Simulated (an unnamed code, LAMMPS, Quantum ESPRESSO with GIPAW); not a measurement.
# From local structure to NMR parameters in Si14H2O29

The model is an amorphous hydroxylated silica of 45 atoms, Si14H2O29, relaxed by DFT.

```
atom      surroundings    further  mean bond (Å)  bridge angle (°)
 Si1                Q4  next 4 Si          1.631               157
 Si2                Q4  next 4 Si          1.628               152
 Si3                Q4  next 4 Si          1.626               139
 Si4                Q4  next 4 Si          1.628               139
 Si5                Q4  next 4 Si          1.632               161
 Si6                Q4  next 4 Si          1.632               131
 Si7                Q4  next 4 Si          1.631               135
 Si8                Q4  next 4 Si          1.615               147
 Si9                Q3  next 3 Si          1.628               134
Si10                Q4  next 4 Si          1.632               156
Si11                Q4  next 4 Si          1.633               138
Si12                Q4  next 4 Si          1.626               155
Si13                Q4  next 4 Si          1.621               143
Si14                Q3  next 3 Si          1.634               132
 O17  bridging Si-O-Si          -          1.640               125
 O18  bridging Si-O-Si          -          1.635               123
 O19  bridging Si-O-Si          -          1.616               167
 O20  bridging Si-O-Si          -          1.631               125
 O21  bridging Si-O-Si          -          1.626               125
 O22  bridging Si-O-Si          -          1.620               138
 O23  bridging Si-O-Si          -          1.619               143
 O24             Si-OH          -          1.620                 -
 O25  bridging Si-O-Si          -          1.633               128
 O26  bridging Si-O-Si          -          1.629               129
 O27  bridging Si-O-Si          -          1.631               139
 O28  bridging Si-O-Si          -          1.622               173
 O29  bridging Si-O-Si          -          1.631               154
 O30  bridging Si-O-Si          -          1.611               143
 O31  bridging Si-O-Si          -          1.622               140
 O32  bridging Si-O-Si          -          1.640               127
 O33  bridging Si-O-Si          -          1.654               146
 O34  bridging Si-O-Si          -          1.621               148
 O35  bridging Si-O-Si          -          1.639               143
 O36  bridging Si-O-Si          -          1.642               129
 O37  bridging Si-O-Si          -          1.625               174
 O38  bridging Si-O-Si          -          1.625               145
 O39  bridging Si-O-Si          -          1.622               169
 O40  bridging Si-O-Si          -          1.639               130
 O41             Si-OH          -          1.618                 -
 O42  bridging Si-O-Si          -          1.637               142
 O43  bridging Si-O-Si          -          1.632               165
 O44  bridging Si-O-Si          -          1.619               161
 O45  bridging Si-O-Si          -          1.616               176
```

Estimate the calculated NMR parameters of the sites listed (PBE; shieldings by GIPAW, field gradients by a separate PAW run).

To turn shieldings into shifts, lines fitted to measured solids are used. 17O: δ = (263.5 − σ) / 1.182, zero at liquid water, fitted to 7 measured sites in Al2O3, Li2SO4·H2O, MgO, Na2Si2O5 and SiO2, with a scatter of 5.0 ppm (standard error over the points kept); 29Si: δ = (307.6 − σ) / 1.246, zero at TMS, fitted to 11 measured sites in Al2Si2O5(OH)4, Al2SiO5, BaSiO3, Li2Si2O5, LiAlSi2O6, Mg3Si4O10(OH)2, Na2Si2O5, SiO2 and SrLi2SiO4 and others, with a scatter of 1.4 ppm (standard error over the points kept). Those crystals were relaxed in atoms and cell by the unnamed code on the PAW set used for this model (soft_1). The σ that goes into the lines is σ_iso plus the shape term of a spherical sample, 7.3 ppm here. No line is used for 1H: its fit to 5 measured sites scatters by 1.0 ppm, over our bar. The silicon line rests on four-coordinate oxides alone. Of the shifts, some of 29Si (fitted from -108.5 to -68 ppm) lie beyond the fitted range, where the error can exceed the scatter.

σ_iso holds no macroscopic shape term. C_Q is for 17O.

```
atom  σ_iso (ppm)  span (ppm)  δ_iso (ppm)  C_Q (MHz)   η_Q
 Si1        443.3        16.1       -114.8          -     -
 Si2        438.7        34.9       -111.1          -     -
 Si3        424.0        37.6        -99.3          -     -
 Si4        428.6         8.5       -103.0          -     -
 Si5        448.0        10.0       -118.6          -     -
 Si6        415.6        14.0        -92.6          -     -
 Si7        424.2        21.7        -99.5          -     -
 Si8        435.2        16.7       -108.3          -     -
 Si9        414.8        38.7        -91.9          -     -
Si10        442.8        22.4       -114.4          -     -
Si11        427.0        24.0       -101.7          -     -
Si12        441.7        31.1       -113.5          -     -
Si13        431.9        27.5       -105.7          -     -
Si14        411.3        32.2        -89.1          -     -
 O17        197.5           -         49.6      -5.41  0.43
 O18        190.9           -         55.2      -5.20  0.41
 O19        201.3           -         46.4      -6.60  0.05
 O20        201.0           -         46.7      -5.27  0.58
 O21        198.1           -         49.1      -5.44  0.67
 O22        206.9           -         41.7      -5.75  0.39
 O23        203.3           -         44.8      -6.07  0.24
 O24        219.0           -         31.5      -7.36  0.71
 O25        201.6           -         46.2      -5.98  0.41
 O26        199.2           -         48.2      -5.40  0.42
 O27        201.0           -         46.7      -6.20  0.19
 O28        227.6           -         24.2      -7.12  0.02
 O29        207.8           -         40.9      -6.60  0.05
 O30        204.7           -         43.5      -5.61  0.28
 O31        206.7           -         41.8      -5.69  0.32
 O32        195.0           -         51.8      -5.44  0.42
 O33        197.7           -         49.5      -6.44  0.35
 O34        200.8           -         46.9      -6.60  0.17
 O35        211.7           -         37.7      -6.59  0.19
 O36        184.4           -         60.7      -5.46  0.42
 O37        217.1           -         33.0      -7.07  0.08
 O38        199.9           -         47.7      -6.11  0.28
 O39        213.8           -         35.8      -6.92  0.09
 O40        203.3           -         44.8      -5.83  0.38
 O41        226.4           -         25.2      -7.63  0.63
 O42        200.0           -         47.5      -5.82  0.43
 O43        222.6           -         28.4      -7.17  0.04
 O44        220.3           -         30.4      -6.83  0.05
 O45        204.6           -         43.6      -7.03  0.06
```

The mean 29Si shift falls with the number of bridging anions, by 16 ppm per bridge from Q3 to Q4, the order on which Qn assignments rest, though with so few atoms angles weigh in as well. Over the 12 sites of class Q4, δ_iso falls with the mean bridging angle, by 0.79 ppm for each degree (correlation -0.99). The shares of structural units belong to this one small cell, cooled at 100 K/ps, and are not those of a real glass. The protons were placed by hand on the quenched network, which was not melted with them. In tests on four oxide crystals this set-up gave field gradients 4 to 9 % above those of a second PAW code at oxygen, and 6 % below at Al in corundum. The response used a single k-point, (¼, ¼, ¼). In tests on three oxide cells of about 25 atoms that left errors of 1 to 3.5 ppm on Si and Al, under 1 ppm on B, Li and H and 5 to 12 ppm on O (r.m.s., against a shifted 2×2×2 mesh); other nuclei were not tested. Spans missed by up to 10 ppm on Si and Al and by tens of ppm on O, so none are given for anions.

Wall times in the study that this comes from, which may hold more runs than are used here (PBE, Si14H2O29, 45 atoms), on shared hosts:

| program | run | k-mesh | cutoff | hardware | wall time |
| --- | --- | --- | --- | --- | --- |
| unnamed code | SCF and fields at the nuclei | 2×2×2 | 420 eV | 4 threads of Arm Neoverse V1 | 30 s |

Each time is that of one step. Some steps read the files of earlier runs, which need not all be listed here.

[Logs are printed without paths, hosts, clocks, repeated set-up lines and the standing remarks that a program may print on its own settings, such as how far it seeks lower states.]

[Hosts, paths, dates, database ids (printed as entryN), source tags and the programs' standing remarks are cut or masked in the printed files.]

[Where a shifted k mesh is named, it is that of the shielding runs; field gradients and relaxations by the unnamed code can have run on the unshifted mesh.]

[This study's Quantum ESPRESSO runs used a patched development version (8.0dev).]
